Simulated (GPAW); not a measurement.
# Settings that the conductance of a Ge chain with one bond drawn out by 0.6 Å needs, part 2 of 3

Wanted: a convergence study of zero-bias transport through a Ge chain with one bond drawn out by 0.6 Å, with run times.

GPAW 26.7.0; GPAW LCAO, PAW setups; Landauer transmission from Green's functions with principal layers (ASE), zero bias.

So far, conductance (G₀): 2.24 in steps 2, 3, 4, 5 and 7.

## 9. Broadening: eta = 1e-06

The broadening keeps the Green's functions finite; too large a value absorbs electrons where channels are open and leaks them where none are.

This step: GPAW LCAO, PAW setups; Landauer transmission from Green's functions with principal layers (ASE), zero bias (GPAW 26.7.0).

run.py reads:

```python
import json
import numpy as np
from ase import Atoms
from ase.transport.calculators import TransportCalculator
from gpaw import GPAW, FermiDirac
from gpaw.lcao.tools import get_lcao_hamiltonian
from scipy.linalg import eigh

# The junction with lead layers at both ends, along the third cell vector
device = Atoms(
    ['Ge', 'Ge', 'Ge', 'Ge', 'Ge', 'Ge', 'Ge', 'Ge', 'Ge', 'Ge'],
    positions=[
        [4.50000, 4.50000, 1.17500],
        [4.50000, 4.50000, 3.52500],
        [4.50000, 4.50000, 5.87500],
        [4.50000, 4.50000, 8.22500],
        [4.50000, 4.50000, 10.57500],
        [4.50000, 4.50000, 13.52500],
        [4.50000, 4.50000, 15.87500],
        [4.50000, 4.50000, 18.22500],
        [4.50000, 4.50000, 20.57500],
        [4.50000, 4.50000, 22.92500]],
    cell=[[9.0, 0.0, 0.0], [0.0, 9.0, 0.0], [0.0, 0.0, 24.1]],
    pbc=True)

# One principal layer of the lead: the first 3 atoms of the device
lead = Atoms(
    ['Ge', 'Ge', 'Ge'],
    positions=[
        [4.50000, 4.50000, 1.17500],
        [4.50000, 4.50000, 3.52500],
        [4.50000, 4.50000, 5.87500]],
    cell=[[9.0, 0.0, 0.0], [0.0, 9.0, 0.0], [0.0, 0.0, 7.05]],
    pbc=True)

settings = dict(mode='lcao', basis='dzp', xc='LDA', h=0.2,
                occupations=FermiDirac(0.1), maxiter=250,
                mixer=dict(beta=0.1, nmaxold=8, weight=100.0),
                convergence=dict(density=0.0001))
energies = np.arange(-3, 3 + 1e-9, 0.075)
eta = 1e-06
n1, n2 = 1, 1
# k and -k transmit alike, so half of the mesh across the current serves
mesh = [(i, j) for i in range(n1) for j in range(n2) if (i, j) <= (-i % n1, -j % n2)]
weights = np.array([1 if (i, j) == (-i % n1, -j % n2) else 2 for i, j in mesh]) / (n1 * n2)

# [... helper functions left out ...]
fermi_lead = ground_state(lead, (1, 1, 16), 'lead.txt')
fermi_device = ground_state(device, (1, 1, 3), 'device.txt')
# [... loop over the mesh left out, but for ...]
        # Shift the lead onto the potential of the device's first layer
        shift = ((H[:, 0, 0] - H0[:, 0, 0]) / S0[0, 0]).real.mean()
# [...]
kT = 8.617333e-5 * 200
bias = [0.1, 0.2, 0.5, 1.0, 1.5, 2.0]
# [... integrals and printing left out ...]
```

Launch:

```sh
$ OMP_NUM_THREADS=1 OPENBLAS_NUM_THREADS=1 python run.py
```

Output:

```text
basis functions: device 130, principal layer 39
Fermi level: lead -3.7682 eV, device -3.7565 eV; lead shifted by -0.0038 eV
largest coupling past the next layer 9.55e-06 eV, largest misfit of the first layer 0.081 eV
  E-E_F (eV)   T (one spin)  [channel counts left out]
    -3.000    5.7977e-01
    -2.925    6.1874e-01
    -2.850    6.3812e-01
    -2.775    6.5052e-01
    -2.700    6.5971e-01
    -2.625    6.6718e-01
    -2.550    6.7360e-01
    -2.475    6.7934e-01
    -2.400    6.8459e-01
    -2.325    6.8948e-01
    -2.250    6.9407e-01
    -2.175    6.9843e-01
    -2.100    7.0258e-01
    -2.025    7.0655e-01
    -1.950    7.1036e-01
    -1.875    7.1403e-01
[...]
2.475    1.9994e+00
     2.550    1.9971e+00
     2.625    1.9934e+00
     2.700    1.9885e+00
     2.775    1.9821e+00
     2.850    1.9742e+00
     2.925    1.9647e+00
     3.000    1.9535e+00
conductance at 200 K: 2.2381 G0 a cell; thermopower -0.3056 uV/K
current from the zero-bias T(E) at 0.1 V: 17.329 uA
current from the zero-bias T(E) at 0.2 V: 34.596 uA
current from the zero-bias T(E) at 0.5 V: 85.417 uA
current from the zero-bias T(E) at 1.0 V: 164.05 uA
current from the zero-bias T(E) at 1.5 V: 233.55 uA
current from the zero-bias T(E) at 2.0 V: 294.57 uA
```

The job ended after 21 s (1 thread of Intel Xeon 6975P-C (Granite Rapids), shared host; peak memory 0.78 GiB).

This step gave:

```
conductance                                 : 2.238 G₀
largest misfit of the first principal layer : 0.08105 eV
shift that aligns the lead                  : -0.003846 eV
transmission at the Fermi level (one spin)  : 2.241
```

One spin. Transmission, zone mean against energy, zero at the Fermi level:

energy (eV), transmission, zone mean and a bar from the least value:
```
    -3.00       0.58 
    -2.85       0.64 #
    -2.70       0.66 #
    -2.55       0.67 ##
    -2.33       0.69 ##
    -2.17       0.70 ##
    -2.02       0.71 ##
    -1.88       0.71 ##
    -1.73       0.72 ###
    -1.57       0.73 ###
    -1.35       0.74 ###
    -1.20       0.74 ###
    -1.05       0.84 #####
    -0.90       1.20 ###########
    -0.75       1.42 ###############
    -0.60       1.61 ###################
    -0.38       1.94 ########################
    -0.23       2.12 ############################
    -0.07       2.22 ##############################
     0.00       2.24 ##############################
     0.07       2.24 ##############################
     0.23       2.20 #############################
     0.38       2.13 ############################
     0.60       2.02 ##########################
     0.75       1.96 #########################
     0.90       1.92 ########################
     1.05       1.91 ########################
     1.20       1.90 ########################
     1.35       1.91 ########################
     1.57       1.94 ########################
     1.73       1.96 #########################
     1.88       1.97 #########################
     2.02       1.99 #########################
     2.17       2.00 ##########################
     2.33       2.00 ##########################
     2.55       2.00 ##########################
     2.70       1.99 #########################
     2.85       1.97 #########################
     3.00       1.95 #########################
```

Not self-consistent under bias; the bias window is split evenly. Current through one cell, from the zero-bias transmission against bias:

```
bias (V)  current through one cell, from the zero-bias transmission (μA)
   0.100                                                            17.3
   0.200                                                            34.6
   0.500                                                            85.4
   1.000                                                             164
   1.500                                                             234
   2.000                                                             295
```

The conductance equals that of the base run to 0.2 %.

## 10. Broadening: eta = 0.001

Edit run.py of step 9 so:

```diff
@@ -40,3 +40,3 @@
 energies = np.arange(-3, 3 + 1e-9, 0.075)
-eta = 1e-06
+eta = 0.001
 n1, n2 = 1, 1
```

Output:

```text
basis functions: device 130, principal layer 39
Fermi level: lead -3.7682 eV, device -3.7565 eV; lead shifted by -0.0038 eV
largest coupling past the next layer 9.55e-06 eV, largest misfit of the first layer 0.081 eV
  E-E_F (eV)   T (one spin)  [channel counts left out]
    -3.000    5.7854e-01
    -2.925    6.1658e-01
    -2.850    6.3557e-01
    -2.775    6.4778e-01
    -2.700    6.5685e-01
    -2.625    6.6424e-01
    -2.550    6.7061e-01
    -2.475    6.7630e-01
    -2.400    6.8153e-01
    -2.325    6.8639e-01
    -2.250    6.9096e-01
    -2.175    6.9531e-01
    -2.100    6.9944e-01
    -2.025    7.0340e-01
    -1.950    7.0720e-01
    -1.875    7.1086e-01
[...]
2.475    1.9872e+00
     2.550    1.9849e+00
     2.625    1.9813e+00
     2.700    1.9763e+00
     2.775    1.9700e+00
     2.850    1.9621e+00
     2.925    1.9527e+00
     3.000    1.9415e+00
conductance at 200 K: 2.2164 G0 a cell; thermopower -0.3251 uV/K
current from the zero-bias T(E) at 0.1 V: 17.161 uA
current from the zero-bias T(E) at 0.2 V: 34.261 uA
current from the zero-bias T(E) at 0.5 V: 84.591 uA
current from the zero-bias T(E) at 1.0 V: 162.48 uA
current from the zero-bias T(E) at 1.5 V: 231.35 uA
current from the zero-bias T(E) at 2.0 V: 291.8 uA
```

The job ended after 21 s (1 thread; peak memory 0.78 GiB).

This step gave:

| Quantity | Value |
| --- | --- |
| conductance | 2.216 G₀ |
| transmission at the Fermi level (one spin) | 2.219 |

One spin. Table of transmission, zone mean by energy, zero at the Fermi level:

energy (eV), transmission, zone mean and a bar from the least value:
```
  -3.0000       0.58 
  -2.7750       0.65 #
  -2.4750       0.68 ##
  -2.2500       0.69 ##
  -2.0250       0.70 ##
  -1.7250       0.72 ###
  -1.5000       0.73 ###
  -1.2750       0.74 ###
  -0.9750       1.02 ########
  -0.7500       1.40 ###############
  -0.5250       1.69 ####################
  -0.2250       2.10 ############################
   0.0000       2.22 ##############################
   0.0750       2.22 ##############################
   0.2250       2.18 #############################
   0.5250       2.04 ###########################
   0.7500       1.95 #########################
   0.9750       1.90 ########################
   1.2750       1.89 ########################
   1.5000       1.92 ########################
   1.7250       1.94 #########################
   2.0250       1.97 #########################
   2.2500       1.99 ##########################
   2.4750       1.99 ##########################
   2.7750       1.97 #########################
   3.0000       1.94 #########################
```

Not self-consistent under bias; the bias window is split evenly. The current through one cell, from the zero-bias transmission by bias:

```
bias (V)  current through one cell, from the zero-bias transmission (μA)
   0.100                                                            17.2
   0.200                                                            34.3
   0.500                                                            84.6
   1.000                                                             162
   1.500                                                             231
   2.000                                                             292
```

The conductance, 2.22 G₀, lies 0.9 % below that of the base run.

## 11. Broadening: eta = 0.01

Edit run.py of step 10 so:

```diff
@@ -40,3 +40,3 @@
 energies = np.arange(-3, 3 + 1e-9, 0.075)
-eta = 0.001
+eta = 0.01
 n1, n2 = 1, 1
```

Output:

```text
basis functions: device 130, principal layer 39
Fermi level: lead -3.7682 eV, device -3.7565 eV; lead shifted by -0.0038 eV
largest coupling past the next layer 9.55e-06 eV, largest misfit of the first layer 0.081 eV
  E-E_F (eV)   T (one spin)  [channel counts left out]
    -3.000    5.6780e-01
    -2.925    5.9748e-01
    -2.850    6.1311e-01
[...]
2.925    1.8479e+00
     3.000    1.8369e+00
conductance at 200 K: 2.0316 G0 a cell; thermopower -0.4949 uV/K
current from the zero-bias T(E) at 0.1 V: 15.731 uA
current from the zero-bias T(E) at 0.2 V: 31.407 uA
current from the zero-bias T(E) at 0.5 V: 77.564 uA
current from the zero-bias T(E) at 1.0 V: 149.13 uA
current from the zero-bias T(E) at 1.5 V: 212.58 uA
current from the zero-bias T(E) at 2.0 V: 268.36 uA
```

Run time: 22 s. Hardware: 1 thread; peak memory 0.77 GiB.

One spin. Table of transmission, zone mean by energy, zero at the Fermi level:

| energy (eV) | transmission, zone mean |
| --- | --- |
| -3.00 | 0.568 |
| -2.77 | 0.624 |
| -2.55 | 0.644 |
| -2.40 | 0.655 |
| -2.17 | 0.668 |
| -1.95 | 0.679 |
| -1.73 | 0.690 |
| -1.57 | 0.696 |
| -1.35 | 0.705 |
| -1.12 | 0.713 |
| -0.90 | 1.05 |
| -0.75 | 1.26 |
| -0.53 | 1.54 |
| -0.30 | 1.83 |
| -0.07 | 2.01 |
| 0.00 | 2.03 |
| 0.07 | 2.04 |
| 0.30 | 1.99 |
| 0.53 | 1.90 |
| 0.75 | 1.83 |
| 0.90 | 1.80 |
| 1.12 | 1.78 |
| 1.35 | 1.79 |
| 1.57 | 1.82 |
| 1.73 | 1.84 |
| 1.95 | 1.86 |
| 2.17 | 1.88 |
| 2.40 | 1.88 |
| 2.55 | 1.88 |
| 2.77 | 1.86 |
| 3.00 | 1.84 |

The conductance, 2.03 G₀, lies 9.1 % below that of the base run.

## 12. Varying the broadening: eta = 0.05

Edit run.py of step 11 so:

```diff
@@ -40,3 +40,3 @@
 energies = np.arange(-3, 3 + 1e-9, 0.075)
-eta = 0.01
+eta = 0.05
 n1, n2 = 1, 1
```

Output:

```text
basis functions: device 130, principal layer 39
Fermi level: lead -3.7682 eV, device -3.7565 eV; lead shifted by -0.0038 eV
largest coupling past the next layer 9.55e-06 eV, largest misfit of the first layer 0.081 eV
  E-E_F (eV)   T (one spin)  [channel counts left out]
    -3.000    5.2017e-01
    -2.925    5.1925e-01
    -2.850    5.2252e-01
[...]
2.925    1.4512e+00
     3.000    1.4415e+00
conductance at 200 K: 1.405 G0 a cell; thermopower -1.117 uV/K
current from the zero-bias T(E) at 0.1 V: 10.879 uA
current from the zero-bias T(E) at 0.2 V: 21.725 uA
current from the zero-bias T(E) at 0.5 V: 53.74 uA
current from the zero-bias T(E) at 1.0 V: 103.92 uA
current from the zero-bias T(E) at 1.5 V: 149.23 uA
current from the zero-bias T(E) at 2.0 V: 190.08 uA
```

Run time: 25 s. Hardware: 1 thread; peak memory 0.77 GiB.

The conductance, 1.40 G₀, lies 37 % below that of the base run.

## 13. Convergence in the broadening

The runs and the base run on one axis.

This step: convergence of the conductance (GPAW 26.7.0).

Conductance against log10 of the broadening in eV:

```csv
log10 of the broadening in eV,conductance (G₀)
-6.00,2.24
-4.00,2.24
-3.00,2.22
-2.00,2.03
-1.30,1.40
```

## 14. K-points along the lead: lead_nz = 2

The lead's own mesh along the current sets its density and potential; where the lead is aligned to the junction's end layer, a rigid shift drops out.

This step: GPAW LCAO, PAW setups; Landauer transmission from Green's functions with principal layers (ASE), zero bias (GPAW 26.7.0).

Edit run.py of step 12 so:

```diff
@@ -40,3 +40,3 @@
 energies = np.arange(-3, 3 + 1e-9, 0.075)
-eta = 0.05
+eta = 0.0001
 n1, n2 = 1, 1
@@ -47,3 +47,3 @@
 # [... helper functions left out ...]
-fermi_lead = ground_state(lead, (1, 1, 16), 'lead.txt')
+fermi_lead = ground_state(lead, (1, 1, 2), 'lead.txt')
 fermi_device = ground_state(device, (1, 1, 3), 'device.txt')
```

Output:

```text
basis functions: device 130, principal layer 39
Fermi level: lead -4.0737 eV, device -3.7565 eV; lead shifted by -0.1531 eV
largest coupling past the next layer 9.55e-06 eV, largest misfit of the first layer 0.122 eV
  E-E_F (eV)   T (one spin)  [channel counts left out]
    -3.000    5.2095e-01
    -2.925    5.7181e-01
    -2.850    5.9670e-01
    -2.775    6.1277e-01
    -2.700    6.2500e-01
    -2.625    6.3530e-01
    -2.550    6.4455e-01
    -2.475    6.5316e-01
    -2.400    6.6135e-01
    -2.325    6.6924e-01
    -2.250    6.7688e-01
    -2.175    6.8428e-01
    -2.100    6.9145e-01
    -2.025    6.9836e-01
    -1.950    7.0502e-01
    -1.875    7.1138e-01
[...]
2.475    1.9831e+00
     2.550    1.9686e+00
     2.625    1.9549e+00
     2.700    1.9426e+00
     2.775    1.9324e+00
     2.850    1.9245e+00
     2.925    1.9190e+00
     3.000    1.9157e+00
conductance at 200 K: 2.1885 G0 a cell; thermopower -0.9162 uV/K
current from the zero-bias T(E) at 0.1 V: 16.95 uA
current from the zero-bias T(E) at 0.2 V: 33.86 uA
current from the zero-bias T(E) at 0.5 V: 83.995 uA
current from the zero-bias T(E) at 1.0 V: 163.72 uA
current from the zero-bias T(E) at 1.5 V: 234.59 uA
current from the zero-bias T(E) at 2.0 V: 293.86 uA
```

It took 20 s on 1 thread; peak memory 0.78 GiB.

This step gave:

```
conductance                                 : 2.189 G₀
largest misfit of the first principal layer : 0.1216 eV
shift that aligns the lead                  : -0.1531 eV
transmission at the Fermi level (one spin)  : 2.190
```

One spin. The transmission, zone mean by energy, zero at the Fermi level:

energy (eV), transmission, zone mean and a bar from the least value:
```
    -3.00       0.52 
    -2.77       0.61 ##
    -2.55       0.64 ##
    -2.40       0.66 ##
    -2.17       0.68 ###
    -1.95       0.71 ###
    -1.73       0.72 ####
    -1.57       0.73 ####
    -1.35       0.75 ####
    -1.12       0.76 ####
    -0.90       1.10 ##########
    -0.75       1.38 ###############
    -0.53       1.81 #######################
    -0.30       2.01 ##########################
    -0.07       2.15 #############################
     0.00       2.19 #############################
     0.07       2.22 ##############################
     0.15       2.23 ##############################
     0.30       2.20 ##############################
     0.53       2.09 ############################
     0.75       1.95 #########################
     0.90       1.89 ########################
     1.12       1.85 #######################
     1.35       1.88 ########################
     1.57       1.95 #########################
     1.73       1.99 ##########################
     1.95       2.03 ###########################
     2.02       2.04 ###########################
     2.17       2.03 ###########################
     2.40       2.00 ##########################
     2.55       1.97 #########################
     2.77       1.93 #########################
     3.00       1.92 #########################
```

Not self-consistent under bias; the bias window is split evenly. Current through one cell, from the zero-bias transmission against bias:

```
bias (V)  current through one cell, from the zero-bias transmission (μA)
   0.100                                                            16.9
   0.200                                                            33.9
   0.500                                                            84.0
   1.000                                                             164
   1.500                                                             235
   2.000                                                             294
```

The conductance, 2.19 G₀, lies 2.1 % below that of the base run.

## 15. Varying the k-points along the lead: lead_nz = 4

Edit run.py of step 14 so:

```diff
@@ -47,3 +47,3 @@
 # [... helper functions left out ...]
-fermi_lead = ground_state(lead, (1, 1, 2), 'lead.txt')
+fermi_lead = ground_state(lead, (1, 1, 4), 'lead.txt')
 fermi_device = ground_state(device, (1, 1, 3), 'device.txt')
```

Output:

```text
basis functions: device 130, principal layer 39
Fermi level: lead -3.8881 eV, device -3.7565 eV; lead shifted by -0.2648 eV
largest coupling past the next layer 9.69e-06 eV, largest misfit of the first layer 0.087 eV
  E-E_F (eV)   T (one spin)  [channel counts left out]
    -3.000    6.2913e-01
    -2.925    6.5861e-01
    -2.850    6.7337e-01
    -2.775    6.8260e-01
    -2.700    6.8912e-01
    -2.625    6.9406e-01
    -2.550    6.9798e-01
    -2.475    7.0118e-01
    -2.400    7.0385e-01
    -2.325    7.0613e-01
    -2.250    7.0809e-01
    -2.175    7.0983e-01
    -2.100    7.1140e-01
    -2.025    7.1286e-01
    -1.950    7.1426e-01
    -1.875    7.1563e-01
[...]
2.475    2.0107e+00
     2.550    2.0199e+00
     2.625    2.0260e+00
     2.700    2.0282e+00
     2.775    2.0257e+00
     2.850    2.0181e+00
     2.925    2.0050e+00
     3.000    1.9862e+00
conductance at 200 K: 2.2766 G0 a cell; thermopower 0.1925 uV/K
current from the zero-bias T(E) at 0.1 V: 17.624 uA
current from the zero-bias T(E) at 0.2 V: 35.164 uA
current from the zero-bias T(E) at 0.5 V: 86.465 uA
current from the zero-bias T(E) at 1.0 V: 163.97 uA
current from the zero-bias T(E) at 1.5 V: 232.19 uA
current from the zero-bias T(E) at 2.0 V: 294.36 uA
```

Wall time 21 s (1 thread); peak memory 0.78 GiB.

This step gave:

```yaml
conductance: 2.277 G₀
largest_coupling_past_the_next_principal_layer: 9.69e-6 eV
largest_misfit_of_the_first_principal_layer: 0.08663 eV
shift_that_aligns_the_lead: -0.2648 eV
transmission_at_the_fermi_level_one_spin: 2.281
```

One spin. Table of transmission, zone mean by energy, zero at the Fermi level:

| energy (eV) | transmission, zone mean |
| --- | --- |
| -3.0000 | 0.629 |
| -2.7750 | 0.683 |
| -2.4750 | 0.701 |
| -2.2500 | 0.708 |
| -2.0250 | 0.713 |
| -1.7250 | 0.718 |
| -1.5000 | 0.723 |
| -1.2750 | 0.730 |
| -0.9750 | 0.980 |
| -0.7500 | 1.44 |
| -0.5250 | 1.63 |
| -0.2250 | 2.16 |
| 0.0000 | 2.28 |
| 0.2250 | 2.18 |
| 0.5250 | 2.02 |
| 0.7500 | 1.97 |
| 0.9750 | 1.95 |
| 1.2750 | 1.94 |
| 1.5000 | 1.93 |
| 1.7250 | 1.92 |
| 2.0250 | 1.94 |
| 2.2500 | 1.97 |
| 2.4750 | 2.01 |
| 2.7750 | 2.03 |
| 3.0000 | 1.99 |

Not self-consistent under bias; the bias window is split evenly. Current through one cell, from the zero-bias transmission against bias:

| bias (V) | current through one cell, from the zero-bias transmission (μA) |
| --- | --- |
| 0.100 | 17.6 |
| 0.200 | 35.2 |
| 0.500 | 86.5 |
| 1.000 | 164 |
| 1.500 | 232 |
| 2.000 | 294 |

The conductance, 2.28 G₀, lies 1.8 % above that of the base run.

[end of part 2 of 3]

[Logs are printed without paths, hosts, clocks, repeated set-up lines and the standing remarks that a program may print on its own settings, such as how far it seeks lower states.]

[Hosts, paths, dates, database ids (printed as entryN), source tags and the programs' standing remarks are cut or masked in the printed files.]
